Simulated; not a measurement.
## Changed inputs in constrained RPA: MnBr2 (1T sheet)

Wanted: the sensitivity and cost of U and J for MnBr2 (1T sheet).

Method: constrained RPA on LDA, plane waves, PAW.

**1. Set-up**

The cell holds 3 atoms: 1 Mn and 2 Br. Its edges and angles: a = 3.477 Å, b = 3.477 Å, c = 30.018 Å, α = 90.0°, β = 90.0°, γ = 120.0°. Vacuum lies along c.

The structure was relaxed with LDA. The structure was generated from a model, not taken from a measurement. The runs that relaxed it are not among those shown. The program's search for lower electronic states was switched off, so nothing shows that the state found is the lowest. The default PAW set here is soft_2. Its files were made with PBE. The Coulomb interaction is cut off across the vacuum.

**2. Base: Mn t2g, bands v3 to v1, 6×6×1 mesh, medium accuracy**

Constrained RPA screens the interaction with every transition except those inside the target bands, which a later many-body model would treat itself.

The input, input.yaml:

```yaml
crystal:
  lattice:
    - [2.45827499, 0.0, -2.45827499]
    - [-2.45827499, 2.45827499, 0.0]
    - [17.33064614, 17.33064614, 17.33064614]
  atoms:
    - { symbol: Mn, position: [0.0, 0.0, 0.3182933598] }
    - { symbol: Br, position: [0.3333333333, 0.6666666667, 0.3625918707] }
    - { symbol: Br, position: [0.6666666667, 0.3333333333, 0.2739948488] }
  periodic: [true, true, false]
kpoints:
  mp_grid: { grid: [9, 9, 1] }
hamiltonian:
  xc: lda
scf:
  occupations: { method: gaussian, width: 0.08 }
  n_extra_bands: 19
  max_iter: 150
  lower_state_search: "off"
output:
  crpa:
    kmesh: [6, 6, 1]
    target_bands: [v3, v1]
    projections: [{ species: Mn, l: d, shell: 3, orbitals: [dxz, dyz, dxy] }]
  local_orbitals:
    kmesh: [12, 12, 1]
    orbitals: [{ species: Mn, l: d, shell: 3, orbitals: [dxz, dyz, dxy] }]
    window: { bands: [v3, v1] }
    seedname: lo
```

The run is started by

```sh
$ dft run input.yaml --threads 8 --pin off --max-ram 14745MiB --backend cpu --events-out ev --progress --plain --runs-dir out
```

Numbers of over 12 decimals in the logs are rounded to 6 here.

The log of the run:

```text
scf.n_extra_bands = 19 over 15 filled bands (N_el = 29.0): the run solves 34 bands
Engine: dft, aarch64-unknown-linux-gnu
Pseudopotentials: kind: paw
Pseudopotential: Mn, paw, valence charge 15, recommended cutoff 420 eV (normal), Mn.paw
Pseudopotential: Br, paw, valence charge 7, recommended cutoff 420 eV (normal), Br.paw
Functional definition: SPW92
  exchange = slater_x
  correlation = pw_c
Crystal: 3 atoms, lattice volume = 314.193 Å³
Basis set: ecut = 420 eV, 6131 PW (Γ)
Bands: 34, of which v1, the nominal top of the filled ones, is band 15 counted from 1 (14 counted from 0)
Symmetry: 12 space group operations
Space group: P-3m1 (ITA 164), of the structure as read, at distance tolerance 6.8e-5 Å
k-points: 12 of 81
Non-local potential: Mn, projectors of the file, l = 0: 3, l = 1: 2, l = 2: 3, l = 3: 1
Non-local potential: Br, projectors of the file, l = 0: 2, l = 1: 2, l = 2: 2
PAW form: soft (Blöchl's): semilocal exchange-correlation on the pseudo side does not see the compensation charge
PAW frozen core: Mn, regenerated for the run's functional, and the local potential with it (the file was generated under x = pbe(κ = 0.804, μ = 0.219515), c = pbe(β = 0.066725))
PAW frozen core: Br, regenerated for the run's functional, and the local potential with it (the file was generated under x = pbe(κ = 0.804, μ = 0.219515), c = pbe(β = 0.066725))
PAW one-centre angular grid: Mn, 590 points (default); XC on 64 Gauss nodes
PAW one-centre angular grid: Br, 110 points (default); XC on 64 Gauss nodes
Initial density: superposition of atomic densities (neutral atoms: chi_scale 0, normalization atom), corrected by the library's trained network
Initial wavefunctions: pseudopotential atomic-orbital guess
Functional: x = slater, c = lda
SCF iter   1: F=—  HF=-9229.295018 eV  |F-HF|=—  |Δ(HF+E_count)|=         —  Δρ=1.10e-2  dr2=9.51e-2  ethr=1.77e-3  ⟨swp⟩=11.7  Hψ=3366  notcnv=0  defer=102
preconditioner: auto → LDOS  [metal: Δε(μ)=0.034 eV  Ē_g=13.524 eV  σ=0.080 eV  W_gap=0.23  n_scr=16 (ndim 8)  ℏωp=9.6 eV  f_vac=0.780  D(μ)=9.24/eV (n_scr^D=76)  β→1.0]
SCF iter   2: F=—  HF=-9229.435953 eV  |F-HF|=—  |Δ(HF+E_count)|=   1.41e-1  Δρ=2.77e-2  dr2=6.73e-1  ethr=3.28e-4  ⟨swp⟩=2.7  Hψ=767  notcnv=0  defer=165  recentre
SCF iter   3: F=—  HF=-9229.271559 eV  |F-HF|=—  |Δ(HF+E_count)|=   1.64e-1  Δρ=3.81e-3  dr2=1.20e-2  ethr=3.28e-4  ⟨swp⟩=2.8  Hψ=523  notcnv=0  defer=165
SCF iter   4: F=—  HF=-9229.268584 eV  |F-HF|=—  |Δ(HF+E_count)|=   2.97e-3  Δρ=7.86e-4  dr2=1.49e-3  ethr=4.12e-5  ⟨swp⟩=2.8  Hψ=611  notcnv=0  defer=164
SCF iter   5: F=—  HF=-9229.268438 eV  |F-HF|=—  |Δ(HF+E_count)|=   1.46e-4  Δρ=3.90e-4  dr2=4.03e-4  ethr=5.14e-6  ⟨swp⟩=2.3  Hψ=378  notcnv=0  defer=164
SCF iter   6: F=—  HF=-9229.268423 eV  |F-HF|=—  |Δ(HF+E_count)|=   1.50e-5  Δρ=1.99e-4  dr2=1.69e-4  ethr=1.39e-6  ⟨swp⟩=1.5  Hψ=281  notcnv=0  defer=164
SCF iter   7: F=—  HF=-9229.268446 eV  |F-HF|=—  |Δ(HF+E_count)|=   2.37e-5  Δρ=2.24e-4  dr2=5.77e-5  ethr=5.81e-7  ⟨swp⟩=2.2  Hψ=351  notcnv=0  defer=164
SCF iter   8: F=—  HF=-9229.268441 eV  |F-HF|=—  |Δ(HF+E_count)|=   5.35e-6  Δρ=4.05e-5  dr2=1.45e-6  ethr=1.99e-7  ⟨swp⟩=1.3  Hψ=374  notcnv=0  defer=164
SCF iter   9: F=-9229.268442 eV  HF=-9229.268442 eV  |F-HF|=1.13e-8  |Δ(HF+E_count)|=   6.97e-7  Δρ=7.23e-6  dr2=6.35e-8  ethr=3.45e-10  ⟨swp⟩=18.9  Hψ=3871  notcnv=0
SCF 1 converged in 9 iterations: F = -9229.268442 eV  dr2 = 6.35e-8
[...]
NSCF: frozen V_eff on 22 k-points
NSCF: frozen V_eff on 7 k-points
[...]
cRPA screening: q 1/36
cRPA screening: q 2/36
cRPA screening: q 8/36 (q-point 3)
cRPA screening: q 14/36 (q-point 4)
cRPA screening: q 17/36 (q-point 8)
cRPA screening: q 23/36 (q-point 9)
cRPA screening: q 35/36 (q-point 15)
SCF converged after 9 iterations
Free energy (F): -9229.268442 eV
Harris-Foulkes:  -9229.268442 eV  (|F-HF|=1.13e-8)
Internal energy: -9229.223246 eV  (E = F + TS)
E sigma→0 (E₀):  -9229.245844 eV
Entropy (-TS):   -0.045195 eV (-15.065 meV/atom)
Fermi energy:    -4.379713 eV
--- Per-component energies (eV) ---
  E_band       = -696.865149
  E_kinetic    = 580.950124
  E_local      = -48558.253949  (includes V_loc(G=0)·N_el)
  E_nonlocal   = 392.743394
  E_hartree    = 23786.086899
  E_xc         = -636.860466
  E_vxc        = -357.021401  (∫ρ·V_xc dr)
  E_paw        = -5566.430875  (= ΣΔE_a)
  E_vpaw       = -327.467543  (= ΣTr[D̂ρ^β])
  E_aug_tail   = -0.000013  (compensation charges beyond the density's cutoff)
  E_ewald      = 20771.744665
  E_core_change = 0.796976  (= ΣΔE_core)
  E_smearing   = -0.045195  (= −TS)
  E_closure    = 0.000000  (closes the sum)
  Σ components = -9229.268442   (vs F -9229.268442, Δ=0.00e0)
--- Band table (eV; the first three rows and the last of 12) ---
  k-point 0: bands = [... 11 lower, -6.9166, -5.1906, -5.1906, -4.7411, -2.8608, -2.8608, -1.1418, -0.4415, ... 15 higher]
  k-point 1: bands = [... 11 lower, -7.2299, -5.1297, -4.9280, -4.5862, -3.3040, -2.9753, -0.7603, -0.2501, ... 15 higher]
  k-point 2: bands = [... 11 lower, -7.5766, -5.2231, -4.5740, -4.3767, -3.6399, -3.1230, -0.0731, 0.2453, ... 15 higher]
  k-point 11: bands = [... 11 lower, -8.7747, -4.9063, -4.3695, -4.3695, -3.3802, -3.3802, 1.3061, 2.3136, ... 15 higher]
  the weakly bound empty levels are not read free of the cell's end (no_gap_told)
--- cRPA (band scheme, projected local orbitals): target bands 13..15 (1-based), 3 Wannier function(s), 6×6×1 mesh, 30 bands' worth read of 35 solved, ecut_chi 136.0 eV, v(q+G=0) probe_charge, pair densities all_electron ---
  χ-basis size per q: N_G = 1113..1152
  window electrons = 5.0000, filled by tetrahedron_uncorrected; constrained ε̄⁻¹(q = 0, 0) head = 0.543325; min gauge Gram eig = 0.7914
  Kanamori averages over each shell's own Wannier functions (sites counted from 0, functions from 1):
    Site 0, 3D, 3 of 5 d orbitals (Wannier functions 1, 2, 3; wannier90's mr 2, 3, 5):
      screened: U = 2.7105 eV, U' = 1.8787 eV, J = 0.3913 eV
      screened, to within: U = 3.8e-3 eV, U' = 3.8e-3 eV, J = 7.0e-4 eV
      bare: V = 17.0219 eV, V' = 15.7952 eV, J = 0.5935 eV
  Hermiticity witness max|P − P†| over intra, direct and exchange elements: 1.42e-14 eV (screened), 2.07e-17 eV (bare)
  Reality witness max|Im| over intra, direct and exchange elements: 1.00e-16 eV (screened), 3.01e-17 eV (bare)
```

Wall time 65 s (8 threads of Arm Neoverse V2, shared host); peak memory 2.5 GiB.

Numbers from this step:

| Property | Result |
| --- | --- |
| U | 2.711 eV |
| U prime (inter-orbital) | 1.879 eV |
| J | 0.3913 eV |
| bare V | 17.02 eV |
| bare J | 0.5935 eV |
| stated bound on U | 0.003785 eV |
| U over bare V | 0.1592 |
| electrons in the window | 5.000 |
| head of the constrained inverse dielectric matrix | 0.5433 |
| least eigenvalue of the projection's overlap | 0.7914 |
| target functions | 3 |
| bands in the sums | 30 |
| r.m.s. miss of the model bands | 8.79e-4 eV |
| width of the target bands | 1.147 eV |
| weight of the projected orbitals in the window | 0.9087 |

On the Mn t2g shell, screening brings the on-site interaction from 17.0 eV down to U = 2.71 eV.

**3. Changed: 9×9×1 mesh**

Changes to input.yaml since step 2:

```diff
@@ -21,9 +21,4 @@
   crpa:
-    kmesh: [6, 6, 1]
+    kmesh: [9, 9, 1]
     target_bands: [v3, v1]
     projections: [{ species: Mn, l: d, shell: 3, orbitals: [dxz, dyz, dxy] }]
-  local_orbitals:
-    kmesh: [12, 12, 1]
-    orbitals: [{ species: Mn, l: d, shell: 3, orbitals: [dxz, dyz, dxy] }]
-    window: { bands: [v3, v1] }
-    seedname: lo
```

The log of the run:

```text
[...]
Crystal: 3 atoms, lattice volume = 314.193 Å³
Basis set: ecut = 420 eV, 6131 PW (Γ)
Bands: 34, of which v1, the nominal top of the filled ones, is band 15 counted from 1 (14 counted from 0)
Symmetry: 12 space group operations
[...]
k-points: 12 of 81
[...]
SCF iter   1: F=—  HF=-9229.295018 eV  |F-HF|=—  |Δ(HF+E_count)|=         —  Δρ=1.10e-2  dr2=9.51e-2  ethr=1.77e-3  ⟨swp⟩=11.7  Hψ=3366  notcnv=0  defer=102
[...]
SCF iter   9: F=-9229.268442 eV  HF=-9229.268442 eV  |F-HF|=1.13e-8  |Δ(HF+E_count)|=   6.97e-7  Δρ=7.23e-6  dr2=6.35e-8  ethr=3.45e-10  ⟨swp⟩=18.9  Hψ=3871  notcnv=0
SCF 1 converged in 9 iterations: F = -9229.268442 eV  dr2 = 6.35e-8
[...]
NSCF: frozen V_eff on 12 k-points
[...]
cRPA screening: q 1/81
cRPA screening: q 2/81
cRPA screening: q 8/81 (q-point 3)
cRPA screening: q 14/81 (q-point 4)
cRPA screening: q 20/81 (q-point 5)
[...]
Internal energy: -9229.223246 eV  (E = F + TS)
E sigma→0 (E₀):  -9229.245844 eV
Entropy (-TS):   -0.045195 eV (-15.065 meV/atom)
Fermi energy:    -4.379713 eV
[...]
--- Band table (eV; the first three rows and the last of 12) ---
  k-point 0: bands = [... 11 lower, -6.9166, -5.1906, -5.1906, -4.7411, -2.8608, -2.8608, -1.1418, -0.4415, ... 15 higher]
  k-point 1: bands = [... 11 lower, -7.2299, -5.1297, -4.9280, -4.5862, -3.3040, -2.9753, -0.7603, -0.2501, ... 15 higher]
  k-point 2: bands = [... 11 lower, -7.5766, -5.2231, -4.5740, -4.3767, -3.6399, -3.1230, -0.0731, 0.2453, ... 15 higher]
  k-point 11: bands = [... 11 lower, -8.7747, -4.9063, -4.3695, -4.3695, -3.3802, -3.3802, 1.3061, 2.3136, ... 15 higher]
  the weakly bound empty levels are not read free of the cell's end (no_gap_told)
[...]
χ-basis size per q: N_G = 1113..1147
[...]
Site 0, 3D, 3 of 5 d orbitals (Wannier functions 1, 2, 3; wannier90's mr 2, 3, 5):
      screened: U = 2.6739 eV, U' = 1.8437 eV, J = 0.3904 eV
      screened, to within: U = 3.7e-3 eV, U' = 3.7e-3 eV, J = 7.0e-4 eV
      bare: V = 16.9906 eV, V' = 15.7654 eV, J = 0.5926 eV
[...]
[key lines of the parts left out:]
SCF converged after 9 iterations
Free energy (F): -9229.268442 eV
```

The job ended after 3.1 min (8 threads; peak memory 2.7 GiB).

This step gave:

- U: 2.674 eV
- U prime (inter-orbital): 1.844 eV
- J: 0.3904 eV
- bare V: 16.99 eV
- bare J: 0.5926 eV
- stated bound on U: 0.003624 eV
- U over bare V: 0.1574
- electrons in the window: 5.000
- head of the constrained inverse dielectric matrix: 0.5458
- least eigenvalue of the projection's overlap: 0.7846
- target functions: 3
- bands in the sums: 30
- width of the target bands: 1.147 eV
- weight of the projected orbitals in the window: 0.9087

On the Mn t2g shell, screening brings the on-site interaction from 17.0 eV down to U = 2.67 eV.

**4. Changed: 3×3×1 mesh**

Changes to input.yaml since step 3:

```diff
@@ -21,3 +21,3 @@
   crpa:
-    kmesh: [9, 9, 1]
+    kmesh: [3, 3, 1]
     target_bands: [v3, v1]
```

The log of the run:

```text
[...]
Crystal: 3 atoms, lattice volume = 314.193 Å³
Basis set: ecut = 420 eV, 6131 PW (Γ)
Bands: 34, of which v1, the nominal top of the filled ones, is band 15 counted from 1 (14 counted from 0)
Symmetry: 12 space group operations
[...]
k-points: 12 of 81
[...]
the weakly bound empty levels are not read free of the cell's end (no_gap_told)
[...]
χ-basis size per q: N_G = 1113..1143
[...]
Site 0, 3D, 3 of 5 d orbitals (Wannier functions 1, 2, 3; wannier90's mr 2, 3, 5):
      screened: U = 2.9747 eV, U' = 2.1016 eV, J = 0.4098 eV
      screened, to within: U = 4.5e-3 eV, U' = 4.5e-3 eV, J = 7.9e-4 eV
      bare: V = 17.4527 eV, V' = 16.2001 eV, J = 0.6066 eV
[...]
[key lines of the parts left out:]
SCF converged after 9 iterations
Free energy (F): -9229.268442 eV
Fermi energy:    -4.379713 eV
```

Elapsed: 18 s, on 8 threads; peak memory 2.4 GiB.

This step gave:

- U: 2.975 eV
- U prime (inter-orbital): 2.102 eV
- J: 0.4098 eV
- bare V: 17.45 eV
- bare J: 0.6066 eV
- stated bound on U: 0.004480 eV
- U over bare V: 0.1704
- electrons in the window: 5.000
- head of the constrained inverse dielectric matrix: 0.5245
- least eigenvalue of the projection's overlap: 0.8139
- target functions: 3
- bands in the sums: 30
- width of the target bands: 1.147 eV
- weight of the projected orbitals in the window: 0.9087

On the Mn t2g shell, screening brings the on-site interaction from 17.5 eV down to U = 2.97 eV.

**5. Changed: sums over states on smooth products**

Changes to input.yaml since step 4:

```diff
@@ -21,4 +21,8 @@
   crpa:
-    kmesh: [3, 3, 1]
+    kmesh: [6, 6, 1]
     target_bands: [v3, v1]
     projections: [{ species: Mn, l: d, shell: 3, orbitals: [dxz, dyz, dxy] }]
+    accuracy: sum_over_states
+    pair_densities: pseudo
+    n_empty_bands: 30
+    ecut_chi: 136
```

The log of the run:

```text
[...]
Crystal: 3 atoms, lattice volume = 314.193 Å³
Basis set: ecut = 420 eV, 6131 PW (Γ)
Bands: 34, of which v1, the nominal top of the filled ones, is band 15 counted from 1 (14 counted from 0)
Symmetry: 12 space group operations
[...]
k-points: 12 of 81
[...]
χ-basis size per q: N_G = 1113..1152
[...]
U and J over all bands: no bound (output.crpa.accuracy: sum_over_states); those below are of the sums over the bands read on the sphere of ecut_chi alone
[...]
Site 0, 3D, 3 of 5 d orbitals (Wannier functions 1, 2, 3; wannier90's mr 2, 3, 5):
      screened: U = 2.9819 eV, U' = 1.8867 eV, J = 0.5019 eV
      bare: V = 17.0219 eV, V' = 15.7952 eV, J = 0.5935 eV
[...]
[key lines of the parts left out:]
SCF converged after 9 iterations
Free energy (F): -9229.268442 eV
Fermi energy:    -4.379713 eV
```

Run time: 6.7 s. Hardware: 8 threads; peak memory 0.76 GiB.

This variant gives U = 2.98 eV against 2.71 eV. It is a finite sum over empty states with no bound on its error and stays out of the table below.

**6. Changed: sums over states**

Changes to input.yaml since step 5:

```diff
@@ -25,3 +25,2 @@
     accuracy: sum_over_states
-    pair_densities: pseudo
     n_empty_bands: 30
```

The log of the run:

```text
[...]
Crystal: 3 atoms, lattice volume = 314.193 Å³
Basis set: ecut = 420 eV, 6131 PW (Γ)
Bands: 34, of which v1, the nominal top of the filled ones, is band 15 counted from 1 (14 counted from 0)
Symmetry: 12 space group operations
[...]
k-points: 12 of 81
[...]
k-point 11: bands = [... 11 lower, -8.7747, -4.9063, -4.3695, -4.3695, -3.3802, -3.3802, 1.3061, 2.3136, ... 15 higher]
  the weakly bound empty levels are not read free of the cell's end (no_gap_told)
[...]
χ-basis size per q: N_G = 1113..1152
[...]
Site 0, 3D, 3 of 5 d orbitals (Wannier functions 1, 2, 3; wannier90's mr 2, 3, 5):
      screened: U = 2.8808 eV, U' = 1.8749 eV, J = 0.4589 eV
      bare: V = 17.0219 eV, V' = 15.7952 eV, J = 0.5935 eV
[...]
[key lines of the parts left out:]
SCF converged after 9 iterations
Free energy (F): -9229.268442 eV
Fermi energy:    -4.379713 eV
```

The job ended after 8.1 s (8 threads; peak memory 0.8 GiB; 53 s of CPU time).

This variant gives U = 2.88 eV against 2.71 eV. It is a finite sum over empty states with no bound on its error and stays out of the table below.

(Part 1 of 2 ends here.)

[Paths, hosts, dates, memory and timing lines, banners, echoed tables and standing remarks are left out of the program output.]

[Logs are printed without paths, hosts, clocks, repeated set-up lines and the standing remarks that a program may print on its own settings, such as how far it seeks lower states.]

[Runs of the session that timed out or met a known fault of the program may be left out.]

[Hosts, paths, dates, database ids (printed as entryN), source tags and the programs' standing remarks are cut or masked in the printed files.]
